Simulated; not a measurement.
# λ, α²F and ρ(T) of YAlB in the AlB2 type

Aim: how strongly do electrons couple to phonons in YAlB in the AlB2 type, and what resistivity does that give?

Main program and level: unnamed code; DFT PBE, scalar-relativistic, plane waves, PAW.

The structure was built from a prototype and need not be the compound's stable phase.

### 1. The structure

It takes space group P-6m2 (No. 187, hexagonal). The conventional cell has a = 3.965 Å, b = 3.965 Å, c = 4.163 Å, α = 90.00°, β = 90.00°, γ = 120.00°. Y has 6 B at 3.09 Å and 6 Al at 3.09 Å nearest. B has 3 Al at 2.29 Å and 6 Y at 3.09 Å nearest. Nearest to Al lie 3 B at 2.29 Å and 6 Y at 3.09 Å. Farther neighbours are not listed.

### 2. Rough relaxation

Large forces or a large pressure at the start call for a first relaxation with loose thresholds.

input.yaml

```yaml
crystal:
  lattice:
    - [3.9651, 0.0, 0.0]
    - [-1.98255, 3.43388, 0.0]
    - [0.0, 0.0, 4.16335]
  atoms:
    - { symbol: "Y", position: [0.0, 0.0, 0.0] }
    - { symbol: B, position: [0.33333333, 0.66666667, 0.5] }
    - { symbol: Al, position: [0.66666667, 0.33333333, 0.5] }
kpoints:
  mp_grid: { grid: [6, 6, 6] }
hamiltonian:
  xc: pbe
scf:
  occupations: { method: gaussian, width: 0.1 }
output:
  forces: true
  stress: true
  eigenvalues: true
relax:
  adjacent_minimum: "off"
  f_tol: 0.05
  max_steps: 80
  cell: { stress_tol: 0.5 }
```

Run with:

```
$ dft run input.yaml --threads 4 --pin off --max-ram 10240MiB --backend cpu --events-out ev --progress --plain --runs-dir out
```

Numbers of over 12 decimals in the logs are rounded to 6 here.

The program printed:

```text
The last accepted step is kept in <dir> (removed where the run ends without a failure and the disk answers)
Engine: dft, aarch64-unknown-linux-gnu
Pseudopotentials: kind: paw
Pseudopotential: Y, paw, valence charge 11, recommended cutoff 420 eV (normal), Y.paw
Pseudopotential: B, paw, valence charge 3, recommended cutoff 420 eV (normal), B.paw
Pseudopotential: Al, paw, valence charge 3, recommended cutoff 420 eV (normal), Al.paw
Functional definition: PBE
  parameter kappa = 0.804
  parameter beta = 0.066725
  exchange = pbe_x(kappa = kappa, mu = beta*pi^2/3)
  correlation = pbe_c(beta = beta)
Crystal: 3 atoms, lattice volume = 56.687 Å³
Basis set: ecut = 420 eV, 1105 PW (Γ), exchange–correlation on 54×54×60 points (8 copies of the dense FFT grid, shifted against one another)
Bands: 13, of which v1, the nominal top of the filled ones, is band 9 counted from 1 (8 counted from 0)
Symmetry: 12 space group operations
Space group: P-6m2 (ITA 187), of the structure as read, at distance tolerance 3.8e-5 Å
k-points: 28 of 216 (time reversal used)
Non-local potential: Y, projectors of the file, l = 0: 3, l = 1: 2, l = 2: 2, l = 3: 1
Non-local potential: B, projectors of the file, l = 0: 2, l = 1: 2, l = 2: 1
Non-local potential: Al, projectors of the file, l = 0: 2, l = 1: 2, l = 2: 1
PAW form: soft (Blöchl's): semilocal exchange-correlation on the pseudo side does not see the compensation charge
PAW one-centre angular grid: Y, 590 points (default); XC on 64 Gauss nodes
PAW one-centre angular grid: B, 110 points (default); XC on 64 Gauss nodes
PAW one-centre angular grid: Al, 110 points (default); XC on 64 Gauss nodes
Initial density: superposition of atomic densities (neutral atoms: chi_scale 0, normalization atom), corrected by the library's trained network
Initial wavefunctions: pseudopotential atomic-orbital guess
Functional: x = pbe(κ = 0.804, μ = 0.219515), c = pbe(β = 0.066725)
SCF iter   1: F=—  HF=-4543.027678 eV  |F-HF|=—  |Δ(HF+E_count)|=         —  Δρ=1.98e-3  dr2=3.68e-3  ethr=1.77e-3  ⟨swp⟩=5.2  Hψ=1975  notcnv=0
preconditioner: auto → none  [insulator: Δε(μ)=0.167 eV  Ē_g=6.301 eV  σ=0.100 eV  W_gap=0.62  n_scr=8 (ndim 8)  ℏωp=14.8 eV  f_vac=0.000  D(μ)=0.77/eV (n_scr^D=2)  ε∞_Penn≈6.5]
SCF iter   2: F=—  HF=-4543.026347 eV  |F-HF|=—  |Δ(HF+E_count)|=   1.33e-3  Δρ=8.11e-4  dr2=2.45e-4  ethr=2.17e-5  ⟨swp⟩=2.3  Hψ=736  notcnv=0
SCF iter   3: F=—  HF=-4543.026447 eV  |F-HF|=—  |Δ(HF+E_count)|=   1.00e-4  Δρ=2.85e-4  dr2=3.01e-5  ethr=1.44e-6  ⟨swp⟩=1.5  Hψ=407  notcnv=0
SCF iter   4: F=—  HF=-4543.026444 eV  |F-HF|=—  |Δ(HF+E_count)|=   3.53e-6  Δρ=2.79e-5  dr2=4.20e-7  ethr=1.77e-7  ⟨swp⟩=2.7  Hψ=570  notcnv=0
iter 5 did not close the SCF: its close was put off for the readings that it lacked (scf_convergence_deferred on its scf_iter line)
SCF iter   5: F=-4543.026444 eV  HF=-4543.026444 eV  |F-HF|=6.69e-9  |Δ(HF+E_count)|=   1.86e-9  Δρ=7.17e-6  dr2=1.39e-8  ethr=2.47e-9  ⟨swp⟩=2.9  Hψ=605  notcnv=0
SCF iter   6: F=-4543.026444 eV  HF=-4543.026444 eV  |F-HF|=4.03e-10  |Δ(HF+E_count)|=   9.88e-9  Δρ=1.86e-6  dr2=9.53e-10  ethr=8.21e-11  ⟨swp⟩=2.9  Hψ=1214  notcnv=0
SCF 1 converged in 6 iterations: F = -4543.026444 eV  dr2 = 9.53e-10
  greatest PAW one-centre occupation: 0.993 electrons in one spin orbital (limit 2), on the Y atom at site 0 (counted from 0), in its partial waves of l = 0
relax step   1: F+E_penalty+E_count = -4543.02644353 eV  Δ(F+E_penalty+E_count) = +0.000e0 eV  max|allowed force component| = 1.049e-16 eV/Å  Δτ_max = 0.0000 Å  P = -10.357 GPa  Ω = 56.687 Å³  (6 SCF iters, dr2 threshold 1.00e-7 eV, accepted)
Crystal: 3 atoms, lattice volume = 49.282 Å³
Basis set: ecut = 420 eV, 985 PW (Γ), exchange–correlation on 54×54×60 points (8 copies of the dense FFT grid, shifted against one another)
Initial density: handed on by an earlier stage of this run
Initial wavefunctions: those handed on with the density
iter 1 solved again at ethr=7.38e-4 eV; its pass at ethr=3.10e-3 eV (dr2=1.25e-1 eV) is discarded
SCF iter   1: F=—  HF=-4543.301313 eV  |F-HF|=—  |Δ(HF+E_count)|=         —  Δρ=1.11e-2  dr2=1.26e-1  ethr=7.38e-4  ⟨swp⟩=1.0  Hψ=2577  notcnv=0
preconditioner: auto → none  [metal: Δε(μ)=0.088 eV  Ē_g=6.959 eV  σ=0.100 eV  W_gap=0.46  n_scr=8 (ndim 8)  ℏωp=15.9 eV  f_vac=0.000  D(μ)=0.75/eV (n_scr^D=2)]
SCF iter   2: F=—  HF=-4543.269323 eV  |F-HF|=—  |Δ(HF+E_count)|=   3.20e-2  Δρ=2.07e-3  dr2=3.05e-3  ethr=7.38e-4  ⟨swp⟩=2.0  Hψ=576  notcnv=0
SCF iter   3: F=—  HF=-4543.267990 eV  |F-HF|=—  |Δ(HF+E_count)|=   1.33e-3  Δρ=5.30e-4  dr2=1.39e-4  ethr=1.79e-5  ⟨swp⟩=2.1  Hψ=476  notcnv=0
SCF iter   4: F=—  HF=-4543.267850 eV  |F-HF|=—  |Δ(HF+E_count)|=   1.40e-4  Δρ=6.77e-5  dr2=1.92e-6  ethr=8.20e-7  ⟨swp⟩=2.0  Hψ=481  notcnv=0
iter 5 did not close the SCF: its close was put off for the readings that it lacked (scf_convergence_deferred on its scf_iter line)
SCF iter   5: F=-4543.267849 eV  HF=-4543.267849 eV  |F-HF|=6.77e-9  |Δ(HF+E_count)|=   2.92e-7  Δρ=9.65e-6  dr2=4.52e-8  ethr=1.13e-8  ⟨swp⟩=2.0  Hψ=488  notcnv=0
SCF iter   6: F=-4543.267849 eV  HF=-4543.267849 eV  |F-HF|=6.58e-10  |Δ(HF+E_count)|=   5.12e-9  Δρ=2.18e-6  dr2=1.29e-9  ethr=2.66e-10  ⟨swp⟩=2.0  Hψ=1096  notcnv=0
SCF 2 converged in 6 iterations: F = -4543.267849 eV  dr2 = 1.29e-9
relax step   2: F+E_penalty+E_count = -4543.26784922 eV  Δ(F+E_penalty+E_count) = -2.414e-1 eV  max|allowed force component| = 2.113e-16 eV/Å  Δτ_max = 0.0000 Å  P = +1.933 GPa  Ω = 49.282 Å³  energy of the carried Pulay correction = +2.596e-3 eV  (6 SCF iters, dr2 threshold 3.00e-7 eV, accepted)
Crystal: 3 atoms, lattice volume = 50.537 Å³
iter 1 solved again at ethr=5.76e-6 eV; its pass at ethr=3.10e-3 eV (dr2=9.80e-4 eV) is discarded
SCF iter   1: F=—  HF=-4543.276778 eV  |F-HF|=—  |Δ(HF+E_count)|=         —  Δρ=1.20e-3  dr2=9.48e-4  ethr=5.76e-6  ⟨swp⟩=2.3  Hψ=2780  notcnv=0
preconditioner: auto → none  [metal: Δε(μ)=0.082 eV  Ē_g=6.754 eV  σ=0.100 eV  W_gap=0.43  n_scr=8 (ndim 8)  ℏωp=15.7 eV  f_vac=0.000  D(μ)=0.99/eV (n_scr^D=2)]
SCF iter   2: F=—  HF=-4543.276498 eV  |F-HF|=—  |Δ(HF+E_count)|=   2.80e-4  Δρ=4.32e-4  dr2=5.77e-5  ethr=5.58e-6  ⟨swp⟩=2.0  Hψ=473  notcnv=0
SCF iter   3: F=—  HF=-4543.276475 eV  |F-HF|=—  |Δ(HF+E_count)|=   2.27e-5  Δρ=1.29e-4  dr2=3.40e-6  ethr=3.39e-7  ⟨swp⟩=2.7  Hψ=618  notcnv=0
iter 4 did not close the SCF: its close was put off for the readings that it lacked (scf_convergence_deferred on its scf_iter line)
SCF iter   4: F=-4543.276477 eV  HF=-4543.276477 eV  |F-HF|=6.06e-8  |Δ(HF+E_count)|=   1.37e-6  Δρ=1.92e-5  dr2=6.56e-8  ethr=2.00e-8  ⟨swp⟩=2.4  Hψ=543  notcnv=0
iter 5 did not close the SCF: its close was put off for the readings that it lacked (scf_convergence_deferred on its scf_iter line)
SCF iter   5: F=-4543.276477 eV  HF=-4543.276477 eV  |F-HF|=1.26e-10  |Δ(HF+E_count)|=   6.63e-8  Δρ=1.52e-6  dr2=8.12e-10  ethr=3.86e-10  ⟨swp⟩=2.2  Hψ=508  notcnv=0
SCF iter   6: F=-4543.276477 eV  HF=-4543.276477 eV  |F-HF|=3.09e-11  |Δ(HF+E_count)|=  3.25e-10  Δρ=2.89e-7  dr2=6.50e-11  ethr=4.78e-12  ⟨swp⟩=1.1  Hψ=973  notcnv=0
SCF 3 converged in 6 iterations: F = -4543.276477 eV  dr2 = 6.50e-11
relax step   3: F+E_penalty+E_count = -4543.27647684 eV  Δ(F+E_penalty+E_count) = -8.628e-3 eV  max|allowed force component| = 2.251e-16 eV/Å  Δτ_max = 0.0000 Å  P = -0.329 GPa  Ω = 50.537 Å³  energy of the carried Pulay correction = +2.105e-3 eV  (6 SCF iters, dr2 threshold 3.00e-7 eV, accepted)
[...]
relax step   4: F+E_penalty+E_count = -4543.27771316 eV  Δ(F+E_penalty+E_count) = -1.236e-3 eV  max|allowed force component| = 1.773e-16 eV/Å  Δτ_max = 0.0000 Å  P = -0.076 GPa  Ω = 50.343 Å³  energy of the carried Pulay correction = +2.184e-3 eV  (6 SCF iters, dr2 threshold 3.00e-7 eV, accepted)
Initial wavefunctions: pseudopotential atomic-orbital guess (no wavefunctions were taken with the density)
iter 1 solved again at ethr=1.05e-7 eV; its pass at ethr=3.10e-3 eV (dr2=1.78e-5 eV) is discarded
SCF iter   1: F=—  HF=-4543.276362 eV  |F-HF|=—  |Δ(HF+E_count)|=         —  Δρ=1.02e-4  dr2=5.39e-7  ethr=1.05e-7  ⟨swp⟩=3.1  Hψ=3074  notcnv=0
preconditioner: auto → none  [insulator: Δε(μ)=0.105 eV  Ē_g=6.774 eV  σ=0.100 eV  W_gap=0.52  n_scr=8 (ndim 8)  ℏωp=15.7 eV  f_vac=0.000  D(μ)=0.88/eV (n_scr^D=2)  ε∞_Penn≈6.4]
SCF iter   2: F=—  HF=-4543.276344 eV  |F-HF|=—  |Δ(HF+E_count)|=   1.72e-5  Δρ=5.18e-5  dr2=1.28e-7  ethr=3.17e-9  ⟨swp⟩=2.0  Hψ=488  notcnv=0
iter 3 did not close the SCF: its close was put off for the readings that it lacked (scf_convergence_deferred on its scf_iter line)
SCF iter   3: F=-4543.276346 eV  HF=-4543.276346 eV  |F-HF|=1.07e-8  |Δ(HF+E_count)|=   1.43e-6  Δρ=4.76e-6  dr2=1.93e-9  ethr=7.51e-10  ⟨swp⟩=2.0  Hψ=490  notcnv=0
iter 4 did not close the SCF: its close was put off for the readings that it lacked (scf_convergence_deferred on its scf_iter line)
SCF iter   4: F=-4543.276346 eV  HF=-4543.276346 eV  |F-HF|=2.64e-11  |Δ(HF+E_count)|=   1.13e-8  Δρ=4.15e-7  dr2=8.22e-11  ethr=1.14e-11  ⟨swp⟩=2.0  Hψ=490  notcnv=0
iter 5 did not close the SCF: its close was put off for the readings that it lacked (scf_convergence_deferred on its scf_iter line)
SCF iter   5: F=-4543.276346 eV  HF=-4543.276346 eV  |F-HF|=9.09e-13  |Δ(HF+E_count)|=  6.37e-12  Δρ=9.77e-8  dr2=2.10e-12  ethr=1.00e-12  ⟨swp⟩=2.4  Hψ=486  notcnv=0
SCF iter   6: F=-4543.276346 eV  HF=-4543.276346 eV  |F-HF|=0.00e0  |Δ(HF+E_count)|=  1.82e-12  Δρ=1.70e-8  dr2=1.19e-13  ethr=1.00e-12  ⟨swp⟩=1.0  Hψ=840  notcnv=0
SCF 5 converged in 6 iterations: F = -4543.276346 eV  dr2 = 1.19e-13
relax step   5: F+E_penalty+E_count = -4543.27634592 eV  Δ(F+E_penalty+E_count) = +1.367e-3 eV  max|allowed force component| = 1.773e-16 eV/Å  Δτ_max = 0.0000 Å  P = -0.112 GPa  Ω = 50.343 Å³  stress off target by 1.28e-1 GPa  SCF on the basis re-selected at this cell (its energy is not comparable with the rows above)  (6 SCF iters)
basis re-selected at this cell: Δ(F+E_penalty+E_count) = +1.367e-3 eV, ΔP = -0.037 GPa vs the last step (what re-selecting the basis moved, of the pressure what is left beyond the Pulay correction that the steps carried, after the strain that the cell walked since its last selection, with what the two solves' SCF thresholds leave and, on support functions, any second-order correction that the steps lacked; it is no m [...]
SCF converged after 6 iterations
Free energy (F): -4543.276346 eV
Harris-Foulkes:  -4543.276346 eV  (|F-HF|=0.00e0)
Internal energy: -4543.271927 eV  (E = F + TS)
E sigma→0 (E₀):  -4543.274137 eV
Entropy (-TS):   -0.004419 eV (-1.473 meV/atom)
Fermi energy:    9.500923 eV
--- Per-component energies (eV) ---
  E_band       = -82.688675
  E_kinetic    = 375.090229
  E_local      = -602.425928  (includes V_loc(G=0)·N_el)
  E_nonlocal   = 72.017162
  E_hartree    = 199.507985
  E_xc         = -245.490276
  E_vxc        = -266.585251  (∫ρ·V_xc dr)
  E_paw        = -3371.629150  (= ΣΔE_a)
  E_vpaw       = -59.800848  (= ΣTr[D̂ρ^β])
  E_aug_tail   = -0.000001  (compensation charges beyond the density's cutoff)
  E_ewald      = -970.341947
  E_smearing   = -0.004419  (= −TS)
  E_closure    = 0.000000  (closes the sum)
  Σ components = -4543.276346   (vs F -4543.276346, Δ=0.00e0)
--- Forces (eV/Å), atoms counted from 1 ---
  atom   1  Y     -0.00000000    -0.00000000    -0.00000000
  atom   2  B     -0.00000000    -0.00000000    -0.00000000
  atom   3  Al     0.00000000     0.00000000     0.00000000
  max |Σ_I F_I| component: 2.45e-16 eV/Å
--- Stress (GPa, compression-positive) ---
       -0.127563      -0.000000      -0.000000
        0.000000      -0.127563       0.000000
       -0.000000       0.000000      -0.081992
  P = ⅓ Tr σ = -0.1124 GPa (-1.124 kbar)
--- Band table (eV; the first three rows and the last of 28) ---
  k-point 0: bands = [... 5 lower, 8.8774, 8.8975, 8.8975, 9.0237, 12.6878, 13.2461, 13.2461, 13.4472]
  k-point 1: bands = [... 5 lower, 7.2935, 9.0516, 9.0516, 10.5013, 12.1710, 12.1710, 12.9552, 13.6460]
  k-point 2: bands = [... 5 lower, 5.7984, 9.4232, 9.4232, 11.4541, 11.4541, 11.9585, 12.5881, 12.5881]
  k-point 27: bands = [... 5 lower, 4.3793, 6.9720, 8.3548, 8.6744, 13.4409, 14.1460, 14.4001, 15.2318]
--- Relaxed structure (4 steps of the walk, 4 accepted, 1 SCFs on fresh bases) ---
  F+E_penalty+E_count = -4543.27634592 eV   max|allowed force component| = 1.773e-16 eV/Å   (the final SCF, on the basis selected at the relaxed cell)
  cell:  # Å, volume = 50.3432 Å³
    - [3.776555, 0, 5.0307447366855716e-18]
    - [-1.888277, 3.270593, -2.5153723683427854e-18]
    - [5.28227357501326e-18, 0, 4.075853]
  atoms:
    - { symbol: Y, position: [0, 0, 0] }
    - { symbol: B, position: [0.333333, 0.666667, 0.5] }
    - { symbol: Al, position: [0.666667, 0.333333, 0.5] }
```

It took 3.8 s on 4 threads of Arm Neoverse V1, shared host; peak memory 0.35 GiB.

Relaxation path:

```csv
step,energy less that of the first step (eV),largest force component (eV/Å),pressure (GPa),volume (Å³)
1,0.0000,0.0000,-10.36,56.69
2,-0.2414,0.0000,1.93,49.28
3,-0.2500,0.0000,-0.33,50.54
4,-0.2513,0.0000,-0.08,50.34
5*,-0.2499,0.0000,-0.11,50.34
```

Relaxation steps marked * repeat the geometry before them on a plane-wave basis chosen anew for their cell, so energy and pressure can jump there.

The run keeps the 12 symmetry operations that it works with, so distortions that break them were not tested.

```csv
"conventional cell, symmetrised",before,after,change
a (Å),3.965,3.777,-4.8 %
b (Å),3.965,3.777,-4.8 %
c (Å),4.163,4.076,-2.1 %
volume (Å³/atom),18.90,16.78,-11.2 %
```

Final coordinates:

```
Y B Al
1.0
     3.77655    0.00000    0.00000
    -1.88828    3.27059    0.00000
     0.00000    0.00000    4.07585
Y B Al
1 1 1
Direct
  0.00000 0.00000 0.00000
  0.33333 0.66667 0.50000
  0.66667 0.33333 0.50000
```

Numbers from this step:

| Property | Result |
| --- | --- |
| pressure | -0.1124 GPa |
| volume per atom | 16.78 Å³ |
| metallic on mesh | yes |
| gap on the k-mesh | 0 eV |

The largest force is now zero by symmetry and the largest stress component 0.13 GPa.

### 3. Relaxing cell and atoms

The structure is brought to rest under this functional.

input.yaml, the sections that differ from step 2:

```yaml
crystal:
  lattice:
    - [3.7765549762, 0.0, 0.0]
    - [-1.8882774881, 3.2705925481, 0.0]
    - [0.0, 0.0, 4.0758526361]
  atoms:
    - { symbol: "Y", position: [0.0, 0.0, 0.0] }
    - { symbol: B, position: [0.3333333333, 0.6666666667, 0.5] }
    - { symbol: Al, position: [0.6666666667, 0.3333333333, 0.5] }
kpoints:
  mp_grid: { grid: [9, 9, 8] }
relax:
  adjacent_minimum: "off"
  f_tol: 0.005
  max_steps: 80
  cell: { stress_tol: 0.05 }
# hamiltonian, scf, output: as in step 2
```

The program printed:

```text
[the first part of the log is left out]
  E_vxc        = -266.609169  (∫ρ·V_xc dr)
  E_paw        = -3371.634602  (= ΣΔE_a)
  E_vpaw       = -59.806420  (= ΣTr[D̂ρ^β])
  E_aug_tail   = -0.000001  (compensation charges beyond the density's cutoff)
  E_ewald      = -970.538161
  E_smearing   = -0.005679  (= −TS)
  E_closure    = 0.000000  (closes the sum)
  Σ components = -4543.276232   (vs F -4543.276232, Δ=0.00e0)
[...]
--- Stress (GPa, compression-positive) ---
        0.001717      -0.000000       0.000000
        0.000000       0.001717       0.000000
        0.000000       0.000000      -0.001055
  P = ⅓ Tr σ = 0.0008 GPa (0.008 kbar)
--- Band table (eV; the first three rows and the last of 60) ---
[...]
--- Relaxed structure (3 steps of the walk, 2 accepted, 1 SCFs on fresh bases) ---
[...]
cell:  # Å, volume = 50.3127 Å³
    - [3.776156, 0, 0]
    - [-1.888078, 3.270247, 0]
    - [0, 0, 4.074244]
  atoms:
    - { symbol: Y, position: [0, 0, 0] }
    - { symbol: B, position: [0.333333, 0.666667, 0.5] }
    - { symbol: Al, position: [0.666667, 0.333333, 0.5] }
```

Run time: 5.9 s. Hardware: 4 threads; peak memory 0.4 GiB.

Little changed from the start: no atom moved by 0.005 Å and no cell edge by 0.1 %.

Numbers from this step:

```
pressure        : 7.93e-4 GPa
volume per atom : 16.77 Å³
```

The largest force is now zero by symmetry and the largest stress component 0.0017 GPa.

### 4. Relaxing tightly for phonons

No force is left; the cell is relaxed once more with another smearing and tight thresholds.

input.yaml, the sections that differ from step 3:

```yaml
crystal:
  lattice:
    - [3.7761564804, 0.0, 0.0]
    - [-1.8880782402, 3.2702474407, 0.0]
    - [0.0, 0.0, 4.0742439516]
  atoms:
    - { symbol: "Y", position: [0.0, 0.0, 0.0] }
    - { symbol: B, position: [0.3333333333, 0.6666666667, 0.5] }
    - { symbol: Al, position: [0.6666666667, 0.3333333333, 0.5] }
scf:
  occupations: { method: methfessel_paxton, width: 0.2 }
relax:
  adjacent_minimum: "off"
  f_tol: 0.001
  max_steps: 60
  cell: { stress_tol: 0.01 }
# kpoints, hamiltonian, output: as in step 3
```

The program printed:

```text
[the first part of the log is left out]
  E_vxc        = -266.611606  (∫ρ·V_xc dr)
  E_paw        = -3371.634507  (= ΣΔE_a)
  E_vpaw       = -59.806407  (= ΣTr[D̂ρ^β])
  E_aug_tail   = -0.000001  (compensation charges beyond the density's cutoff)
  E_ewald      = -970.579719
  E_smearing   = 0.000553  (= −TS)
  E_closure    = -0.000000  (closes the sum)
  Σ components = -4543.273760   (vs F -4543.273760, Δ=0.00e0)
[...]
--- Stress (GPa, compression-positive) ---
        0.000920       0.000000       0.000000
        0.000000       0.000920       0.000000
        0.000000       0.000000      -0.000117
  P = ⅓ Tr σ = 0.0006 GPa (0.006 kbar)
--- Band table (eV; the first three rows and the last of 60) ---
[...]
--- Relaxed structure (3 steps of the walk, 2 accepted, 1 SCFs on fresh bases) ---
[...]
cell:  # Å, volume = 50.3063 Å³
    - [3.776190, 0.0, 0.0]
    - [-1.888095, 3.270277, 0]
    - [0.0, 0, 4.073650]
  atoms:
    - { symbol: Y, position: [0, 0, 0] }
    - { symbol: B, position: [0.333333, 0.666667, 0.500000] }
    - { symbol: Al, position: [0.666667, 0.333333, 0.500000] }
```

It took 5.7 s on 4 threads; peak memory 0.4 GiB.

Little changed from the start: no atom moved by 0.005 Å and no cell edge by 0.1 %.

Numbers from this step:

```yaml
pressure: 5.75e-4 GPa
```

The largest force is now zero by symmetry and the largest stress component 9.2e-4 GPa, small enough for phonons.

[end of part 1 of 3]

[Logs are printed without paths, hosts, clocks, repeated set-up lines and the standing remarks that a program may print on its own settings, such as how far it seeks lower states.]

[Hosts, paths, dates, database ids (printed as entryN), source tags and the programs' standing remarks are cut or masked in the printed files.]
